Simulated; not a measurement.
# I(V) of Co(0001) / 3 layers graphene / Co(0001), part 3 of 3

How does Co(0001) / 3 layers graphene / Co(0001) conduct as the bias rises, and where does the voltage fall?

unnamed code; plane-wave DFT, PBE+D3(BJ), PAW files, collinear spin; relaxation of a short slab with its lowest layers held (the session's first sound run).

So far. Step 2 (Relaxing the junction's middle): The largest force component on a free atom ends at 0.013 eV/Å, under the tolerance of 0.03, after 7 steps. Step 3 (The bias sweep): The biased cycles converged, and the potential of a lead differs from one period to the next by at most 22 meV, within some hundredths of an eV as wanted.

### 5. The sweep with antiparallel moments

The upper electrode's moments are turned round and all else is kept, so that majority electrons of one side must enter minority states of the other.

This step: plane-wave DFT, PBE, PAW files, collinear spin; density and current solved under bias between two reservoirs (Landauer), middle relaxed in a short slab, bulk layers laid on.

Input file input.yaml:

```yaml
crystal:
  lattice:
    - [2.5054, 0.0, 0.0]
    - [-1.2527, 2.1697400466, 0.0]
    - [0.0, 0.0, 71.5560757689]
  atoms:
    - { symbol: Co, position: [0.0, 0.0, 0.0978253758], spin: 2.0 }
    - { symbol: Co, position: [0.3333333333, 0.6666666667, 0.1263994693], spin: 2.0 }
    - { symbol: Co, position: [0.0, 0.0, 0.1549735628], spin: 2.0 }
    - { symbol: Co, position: [0.3333333333, 0.6666666667, 0.1835476563], spin: 2.0 }
    - { symbol: Co, position: [0.0, 0.0, 0.2121217498], spin: 2.0 }
    - { symbol: Co, position: [0.3333333333, 0.6666666667, 0.2406958433], spin: 2.0 }
    - { symbol: Co, position: [0.0, 0.0, 0.2692699368], spin: 2.0 }
    - { symbol: Co, position: [0.3333333333, 0.6666666667, 0.2978440303], spin: 2.0 }
    - { symbol: Co, position: [0.0, 0.0, 0.3264181238], spin: 2.0 }
    - { symbol: Co, position: [0.3333333333, 0.6666666667, 0.3549922173], spin: 2.0 }
    - { symbol: Co, position: [0.0, 0.0, 0.3835663108], spin: 2.0 }
    - { symbol: Co, position: [0.3333333333, 0.6666666667, 0.4115528486], spin: 2.0 }
    - { symbol: Co, position: [0.0, 0.0, 0.4385142297], spin: 2.0 }
    - { symbol: C, position: [0.0, 0.0, 0.4677748188] }
    - { symbol: C, position: [0.3333333333, 0.6666666667, 0.4674982998] }
    - { symbol: C, position: [0.0, 0.0, 0.5139700635] }
    - { symbol: C, position: [0.6666666667, 0.3333333333, 0.5139721839] }
    - { symbol: C, position: [0.0, 0.0, 0.560253007] }
    - { symbol: C, position: [0.3333333333, 0.6666666667, 0.5605196285] }
    - { symbol: Co, position: [0.0, 0.0, 0.589513039], spin: -2.0 }
    - { symbol: Co, position: [0.3333333333, 0.6666666667, 0.6164336892], spin: -2.0 }
    - { symbol: Co, position: [0.0, 0.0, 0.6450077827], spin: -2.0 }
    - { symbol: Co, position: [0.3333333333, 0.6666666667, 0.6735818762], spin: -2.0 }
    - { symbol: Co, position: [0.0, 0.0, 0.7021559697], spin: -2.0 }
    - { symbol: Co, position: [0.3333333333, 0.6666666667, 0.7307300632], spin: -2.0 }
    - { symbol: Co, position: [0.0, 0.0, 0.7593041567], spin: -2.0 }
    - { symbol: Co, position: [0.3333333333, 0.6666666667, 0.7878782502], spin: -2.0 }
    - { symbol: Co, position: [0.0, 0.0, 0.8164523437], spin: -2.0 }
    - { symbol: Co, position: [0.3333333333, 0.6666666667, 0.8450264372], spin: -2.0 }
    - { symbol: Co, position: [0.0, 0.0, 0.8736005307], spin: -2.0 }
    - { symbol: Co, position: [0.3333333333, 0.6666666667, 0.9021746242], spin: -2.0 }
magnetization:
  spin_polarized: true
kpoints:
  mp_grid: { grid: [9, 9, 1] }
hamiltonian:
  xc: pbe
scf:
  occupations: { method: fermi_dirac, width: 0.1 }
  max_iter: 80
output:
  current_voltage:
    leads: [[4, 6], [25, 27]]
    bias: [0.25, 0.5, 1.0]
    kmesh: [24, 24]
    de: 0.036
    electrode_ends: [12, 19]
  write_potential: true
  write_density: true
  volumetric_format: npy
```

On the command line:

```
> dft run input.yaml --threads 4 --pin off --max-ram 15360MiB --backend cpu --events-out ev --progress --plain --runs-dir out
```

Numbers of over 12 decimals in the logs are rounded to 6 here.

What it wrote:

```text
[...]
Crystal: 31 atoms, lattice volume = 388.984 Å³
Basis set: ecut = 420 eV, 7565 PW (Γ)
Bands: 300, of which v1, the nominal top of the filled ones, is band 225 counted from 1 (224 counted from 0)
Symmetry: 6 space group operations
[...]
k-points: 12 of 81 (time reversal used)
[...]
Starting moments: Σ|m| = 50 μB on 25 of 31 sites
[...]
SCF iter   1: F=—  HF=-129649.770733 eV  |F-HF|=—  |Δ(HF+E_count)|=         —  Δρ=5.71e-2 (↑5.71e-2 ↓5.70e-2)  dr2=5.46e1  dr2_m=1.10e0  M=1.643 μB ∫|m|=45.516 μB  β_m=0.30  ethr=3.10e-3  ⟨swp⟩=6.1  Hψ=28449  notcnv=0  defer=556
[...]
SCF iter  17: F=-129656.692581 eV  HF=-129656.692581 eV  |F-HF|=3.84e-8  |Δ(HF+E_count)|=   9.79e-9  Δρ=1.21e-6 (↑1.14e-6 ↓1.21e-6)  dr2=3.95e-8  dr2_m=8.44e-10  M=1.598 μB ∫|m|=43.991 μB  ethr=8.73e-12  ⟨swp⟩=11.2  Hψ=42814  notcnv=0
SCF 1 converged in 17 iterations: F = -129656.692581 eV  dr2 = 3.95e-8
[...]
bias +0 V, iteration  1: dr2 1.75e-1 eV, mean Fermi level 13.3191 eV
bias +0 V, iteration  2: dr2 6.66e-2 eV, mean Fermi level 13.3199 eV
bias +0 V, iteration  3: dr2 7.26e-3 eV, mean Fermi level 13.3205 eV
bias +0 V, iteration  4: dr2 3.23e-3 eV, mean Fermi level 13.3230 eV
bias +0 V, iteration  5: dr2 1.56e-3 eV, mean Fermi level 13.3192 eV
bias +0 V, iteration  6: dr2 1.59e-4 eV, mean Fermi level 13.3200 eV
bias +0 V, iteration  7: dr2 3.01e-5 eV, mean Fermi level 13.3201 eV
bias +0 V, iteration  8: dr2 1.72e-5 eV, mean Fermi level 13.3209 eV
bias +0 V, iteration  9: dr2 1.93e-6 eV, mean Fermi level 13.3209 eV
bias +0 V, iteration 10: dr2 3.49e-6 eV, mean Fermi level 13.3210 eV
bias +0 V, iteration 11: dr2 1.05e-6 eV, mean Fermi level 13.3210 eV
bias +0 V, iteration 12: dr2 2.17e-7 eV, mean Fermi level 13.3210 eV
bias +0 V, iteration 13: dr2 1.68e-8 eV, mean Fermi level 13.3210 eV
bias +0.25 V, iteration  1: dr2 3.62e2 eV, mean Fermi level 13.3143 eV
bias +0.25 V, iteration  2: dr2 1.36e2 eV, mean Fermi level 13.3187 eV
bias +0.25 V, iteration  3: dr2 4.71e-1 eV, mean Fermi level 13.3177 eV
bias +0.25 V, iteration  4: dr2 2.16e-2 eV, mean Fermi level 13.3161 eV
bias +0.25 V, iteration  5: dr2 2.33e-2 eV, mean Fermi level 13.3231 eV
bias +0.25 V, iteration  6: dr2 3.98e-3 eV, mean Fermi level 13.3175 eV
bias +0.25 V, iteration  7: dr2 8.18e-3 eV, mean Fermi level 13.3197 eV
bias +0.25 V, iteration  8: dr2 1.96e-3 eV, mean Fermi level 13.3188 eV
bias +0.25 V, iteration  9: dr2 2.77e-3 eV, mean Fermi level 13.3188 eV
bias +0.25 V, iteration 10: dr2 1.68e-3 eV, mean Fermi level 13.3186 eV
bias +0.25 V, iteration 11: dr2 5.59e-5 eV, mean Fermi level 13.3188 eV
bias +0.25 V, iteration 12: dr2 1.02e-5 eV, mean Fermi level 13.3188 eV
bias +0.25 V, iteration 13: dr2 1.20e-5 eV, mean Fermi level 13.3188 eV
bias +0.25 V, iteration 14: dr2 1.27e-5 eV, mean Fermi level 13.3188 eV
bias +0.25 V, iteration 15: dr2 5.07e-7 eV, mean Fermi level 13.3188 eV
bias +0.25 V, iteration 16: dr2 8.14e-8 eV, mean Fermi level 13.3188 eV
bias +0.5 V, iteration  1: dr2 2.74e-3 eV, mean Fermi level 13.3167 eV
bias +0.5 V, iteration  2: dr2 1.58e-4 eV, mean Fermi level 13.3188 eV
bias +0.5 V, iteration  3: dr2 3.72e-5 eV, mean Fermi level 13.3188 eV
bias +0.5 V, iteration  4: dr2 3.74e-6 eV, mean Fermi level 13.3188 eV
bias +0.5 V, iteration  5: dr2 5.85e-6 eV, mean Fermi level 13.3188 eV
bias +0.5 V, iteration  6: dr2 5.07e-6 eV, mean Fermi level 13.3189 eV
bias +0.5 V, iteration  7: dr2 6.73e-7 eV, mean Fermi level 13.3188 eV
bias +0.5 V, iteration  8: dr2 1.10e-7 eV, mean Fermi level 13.3188 eV
bias +0.5 V, iteration  9: dr2 7.51e-8 eV, mean Fermi level 13.3188 eV
bias +1 V, iteration  1: dr2 1.32e-3 eV, mean Fermi level 13.3162 eV
bias +1 V, iteration  2: dr2 4.04e-4 eV, mean Fermi level 13.3179 eV
bias +1 V, iteration  3: dr2 1.08e-4 eV, mean Fermi level 13.3178 eV
bias +1 V, iteration  4: dr2 2.66e-4 eV, mean Fermi level 13.3174 eV
bias +1 V, iteration  5: dr2 1.13e-5 eV, mean Fermi level 13.3178 eV
bias +1 V, iteration  6: dr2 1.50e-5 eV, mean Fermi level 13.3176 eV
bias +1 V, iteration  7: dr2 3.90e-6 eV, mean Fermi level 13.3176 eV
bias +1 V, iteration  8: dr2 1.32e-6 eV, mean Fermi level 13.3176 eV
bias +1 V, iteration  9: dr2 1.11e-6 eV, mean Fermi level 13.3176 eV
bias +1 V, iteration 10: dr2 8.54e-8 eV, mean Fermi level 13.3175 eV
transmission: 612 of 6100 steps passed
transmission: 1220 of 6100 steps passed
[...]
transmission: 6100 of 6100 steps passed
[...]
SCF converged after 17 iterations
Magnetization: 1.5979 μB (225.2990 up, 223.7010 down)
Absolute magnetization: 44.0060 μB (∫|ρ↑−ρ↓|, with the PAW one-centre terms)
[...]
Per-site moments (μB) at R_I (Å): [(1.771761, 1.033141), (1.690286, 1.033141), (1.651491, 1.033141), (1.660092, 1.033141), (1.656090, 1.033141), (1.653594, 1.033141), (1.657649, 1.033141), (1.661171, 1.033141), (1.655149, 1.033141), (1.662030, 1.033141), (1.644475, 1.019032), (1.621087, 0.994660), (1.522646, 0.863681), (-0.031809, 0.596734), (0.032317, 0.596734), (9.402484136861517e-6, 0.596679), (6.66313473384086e-6 [...]
Free energy (F): -129656.692581 eV
[...]
Internal energy: -129655.876917 eV  (E = F + TS)
E sigma→0 (E₀):  -129656.284749 eV
Entropy (-TS):   -0.815664 eV (-26.312 meV/atom)
Fermi energy:    13.316386 eV
[...]
--- Band table (eV; the first three rows and the last of 24) ---
  k-point 0 ↑: bands = [... 221 lower, 12.4191, 12.4408, 12.4408, 12.4555, 12.4555, 12.5064, 12.5064, 12.5905, ... 71 higher]
  k-point 1 ↑: bands = [... 221 lower, 12.5099, 12.5181, 12.5570, 12.5739, 12.5943, 12.5982, 12.6322, 12.6843, ... 71 higher]
  k-point 2 ↑: bands = [... 221 lower, 12.7382, 12.7509, 12.7554, 12.8013, 12.8739, 12.9584, 13.0465, 13.1125, ... 71 higher]
  k-point 11 ↓: bands = [... 221 lower, 13.5918, 13.7135, 13.8872, 13.9473, 14.0535, 14.1441, 14.1710, 14.1807, ... 71 higher]
--- Current–voltage curve ---
[...]
electrodes : end at 31.38 and 42.18 Å
  density    : 323 bands, filled at a thermal energy of 1.000e-1 eV; current at 300 K
[...]
+0.25     3.9935e-9           5.2800e-9            3.9814e-9      9.6783e-10     +0.249           1.50e-3           22.0   16
[...]
At 0 V the conductance is 1.4636e-8 S, 2.6924e11 S/m².
[...]
```

It took 43 min on 4 threads of Arm Neoverse V1, shared host; peak memory 4.4 GiB.

Numbers from this step:

- free energy: -129656.6926 eV
- energy at zero smearing: -129656.2847 eV
- magnetization: 1.598 μB
- conductance at 0 V: 2.69e11 S/m²
- conductance at 0 V per cell: 1.89e-4 G₀
- current at 0.25 V: 3.99e-9 A
- current at 0.5 V: 9.85e-9 A
- current at 1 V: 3.13e-8 A
- voltage drop at 1 V: 0.9977 V
- I/V at the lowest positive bias, per cell: 2.06e-4 G₀

Cell area 5.436 Å². Table of current through one cell by bias:

```tsv
bias (V)	I (nA)	current ampere up (nA)	current_ampere down (nA)
0.000	0	0	0
0.250	3.99	2.35	1.64
0.500	9.85	6.28	3.57
1.000	31.3	21.3	9.99
```

Curves for up to five of the biases; the window between the two Fermi levels is ±V/2. Table of transmission per spin, zone mean, spin up by energy, zero at the mean Fermi level; read off at these points:

```tsv
energy (eV)	0 V	0.25 V	0.5 V	1 V
-0.792	-	-	-	3.8e-4
-0.720	-	-	-	4.5e-4
-0.648	-	-	-	4.6e-4
-0.540	-	-	5.5e-4	2.8e-4
-0.468	-	-	8.3e-4	4.3e-4
-0.396	-	9.6e-5	6.0e-4	4.5e-4
-0.324	-	1.3e-4	2.4e-4	5.7e-4
-0.252	2.5e-4	2.1e-4	1.6e-4	4.5e-4
-0.180	2.0e-4	2.0e-4	1.9e-4	6.0e-4
-0.144	1.8e-4	1.9e-4	3.1e-4	6.3e-4
-0.072	2.2e-4	2.1e-4	2.8e-4	4.2e-4
0.000	1.9e-4	2.7e-4	2.6e-4	5.2e-4
0.072	2.3e-4	2.2e-4	4.1e-4	4.8e-4
0.144	3.0e-4	2.8e-4	3.3e-4	4.9e-4
0.252	2.7e-4	3.2e-4	5.3e-4	4.2e-4
0.324	-	5.7e-4	4.3e-4	7.0e-4
0.396	-	5.3e-4	5.0e-4	6.2e-4
0.468	-	-	4.6e-4	6.3e-4
0.540	-	-	7.1e-4	6.5e-4
0.648	-	-	-	6.8e-4
0.720	-	-	-	6.5e-4
0.792	-	-	-	6.5e-4
```

Curves for up to five of the biases; the window between the two Fermi levels is ±V/2. Transmission per spin, zone mean, spin down against energy, zero at the mean Fermi level; read off at these points:

```tsv
energy (eV)	0 V	0.25 V	0.5 V	1 V
-0.792	-	-	-	2.6e-4
-0.684	-	-	-	2.2e-4
-0.576	-	-	-	2.5e-4
-0.468	-	-	2.6e-4	2.8e-4
-0.324	-	1.0e-4	2.3e-4	3.6e-4
-0.252	2.5e-4	1.4e-4	1.5e-4	3.9e-4
-0.216	1.9e-4	1.1e-4	7.8e-5	3.0e-4
-0.108	1.6e-4	1.5e-4	9.7e-5	2.6e-4
-0.072	1.9e-4	1.8e-4	1.2e-4	3.4e-4
0.000	1.7e-4	1.5e-4	2.3e-4	1.8e-4
0.108	2.3e-4	2.0e-4	2.3e-4	1.9e-4
0.144	2.8e-4	2.4e-4	2.8e-4	1.7e-4
0.216	2.3e-4	3.3e-4	2.4e-4	1.8e-4
0.324	-	2.8e-4	3.4e-4	2.0e-4
0.468	-	-	2.8e-4	2.8e-4
0.576	-	-	-	5.2e-4
0.684	-	-	-	4.3e-4
0.792	-	-	-	6.3e-4
```

Open channels of the leads at 0 V, zone mean against energy, zero at the Fermi level:

```tsv
energy (eV)	channels left up	channels_left down	channels right up	channels_right down
-0.288	0.531	1.23	1.21	0.531
-0.252	0.531	1.26	1.26	0.531
-0.216	0.552	1.29	1.27	0.531
-0.180	0.594	1.27	1.27	0.594
-0.144	0.562	1.29	1.29	0.562
-0.108	0.583	1.28	1.28	0.583
-0.072	0.583	1.23	1.23	0.583
-0.036	0.583	1.30	1.30	0.583
0.000	0.583	1.26	1.28	0.583
0.036	0.583	1.32	1.32	0.583
0.072	0.573	1.27	1.27	0.573
0.108	0.573	1.31	1.31	0.573
0.144	0.562	1.31	1.31	0.562
0.180	0.542	1.26	1.24	0.542
0.216	0.562	1.24	1.24	0.562
0.252	0.604	1.24	1.24	0.604
0.288	0.604	1.20	1.20	0.604
```

Table of Hartree potential energy less that at 0 V, planar mean by z:

```tsv
z (Å)	0.25 V (eV)	0.5 V (eV)	1 V (eV)
0.0	-0.0015	-5.0e-4	-0.0054
2.5	0.0576	0.118	0.234
5.0	0.113	0.228	0.457
7.5	0.123	0.248	0.496
10.0	0.123	0.248	0.497
12.5	0.123	0.248	0.497
15.0	0.123	0.248	0.497
17.5	0.123	0.247	0.496
20.0	0.123	0.248	0.496
22.5	0.123	0.248	0.496
25.0	0.123	0.248	0.496
27.5	0.123	0.248	0.496
30.0	0.122	0.246	0.491
32.5	0.116	0.233	0.466
35.0	0.0468	0.0765	0.153
37.5	-0.0380	-0.114	-0.237
40.0	-0.116	-0.235	-0.463
42.5	-0.127	-0.252	-0.502
45.0	-0.127	-0.252	-0.502
47.5	-0.127	-0.252	-0.503
50.0	-0.127	-0.252	-0.503
52.5	-0.127	-0.251	-0.501
55.0	-0.127	-0.251	-0.501
57.5	-0.127	-0.252	-0.503
60.0	-0.127	-0.253	-0.504
62.5	-0.127	-0.253	-0.503
65.0	-0.128	-0.253	-0.505
67.5	-0.0963	-0.190	-0.390
70.0	-0.0381	-0.0738	-0.154
```

The conductance at 0 V is 2.7e11 S/m², 58 % under the 6.5e11 S/m² of the last finished run.

### 6. Differences of the sweep

This step: plane-wave DFT, PBE, PAW files, collinear spin; density and current solved under bias between two reservoirs (Landauer), differences of the sweep.

Table of dI/dV by differences by bias:

```tsv
bias (V)	dI/dV by differences (G0 a cell)
0.125	2.1e-4
0.375	3.0e-4
0.750	5.5e-4
```

### 7. Magnetoresistance at zero bias

This step: plane-wave DFT, PBE, PAW files, collinear spin; density and current solved under bias between two reservoirs (Landauer), middle relaxed in a short slab, bulk layers laid on; (parallel - antiparallel) / antiparallel.

This step gave:

```yaml
parallel: 6.46e11
antiparallel: 2.69e11
tunnel_magnetoresistance: 139.8 %
```

The parallel state passes 2.40 times what the antiparallel one does.

### 8. Magnetoresistance at 0.5 V

This step gave:

```yaml
parallel: 1.70e-8
antiparallel: 9.85e-9
tunnel_magnetoresistance: 72.39 %
```

The parallel state passes 1.72 times what the antiparallel one does.

### 9. Magnetoresistance at 1 V

Numbers from this step:

| Quantity | Value |
| --- | --- |
| parallel | 4.80e-8 |
| antiparallel | 3.13e-8 |
| tunnel magnetoresistance | 53.34 % |

The parallel state passes 1.53 times what the antiparallel one does.

### 10. What came out

- conductance at 0 V, parallel moments: 6.5e11 S/m²
- current density at 0.25 V, parallel moments: 1.52e11 A/m²
- current density at 0.5 V, parallel moments: 3.12e11 A/m²
- current density at 1 V, parallel moments: 8.84e11 A/m²
- voltage drop at 1 V, parallel moments: 0.998 V
- tunnel magnetoresistance (at zero bias): 140 %
- tunnel magnetoresistance (of the current at 0.5 V): 72.4 %
- tunnel magnetoresistance (of the current at 1 V): 53.3 %

**Reading.** With parallel moments the junction passes 8.8e11 A/m² at 1 V and has a conductance of 6.5e11 S/m² at 0 V; the magnetoresistance at zero bias is 140 %. With 4.5e-4 G0 per surface cell the junction is in the tunnelling regime. 99.8 % of the bias falls between the cuts in the two leads at 1 V, the rest at the reservoirs. I/V changes by a factor of 1.5 from 0.25 to 1 V: the curve is superlinear. The program's estimate of what unresolved edges and levels may hide is 0.65 times the current at worst; it passes a fifth at 0.25 and 1 V, so those currents, and ratios taken from them, are uncertain by as much. On every other k-point the current of the parallel run differs by up to 31 % (at 1 V), so the mesh isn't converged. On every other k-point the current of the antiparallel run differs by up to 32 % (at 0.25 V), so the mesh isn't converged. There the estimate for unresolved edges and levels reaches 7.5 times the current. The magnetoresistance goes from 140 % at zero bias to 53 % at the largest bias. Spin flips, magnons and disorder, which lower it in experiments, are absent. Near the Fermi level graphene has states only about the K points; elsewhere in the zone it is a barrier, so the current depends on which wavevectors the leads offer. One magnetic start was tried for each arrangement, and the two spins conduct in parallel without mixing. The graphene is strained by 1.8 % in plane.

[Logs are printed without paths, hosts, clocks, repeated set-up lines and the standing remarks that a program may print on its own settings, such as how far it seeks lower states.]

[Hosts, paths, dates, database ids (printed as entryN), source tags and the programs' standing remarks are cut or masked in the printed files.]
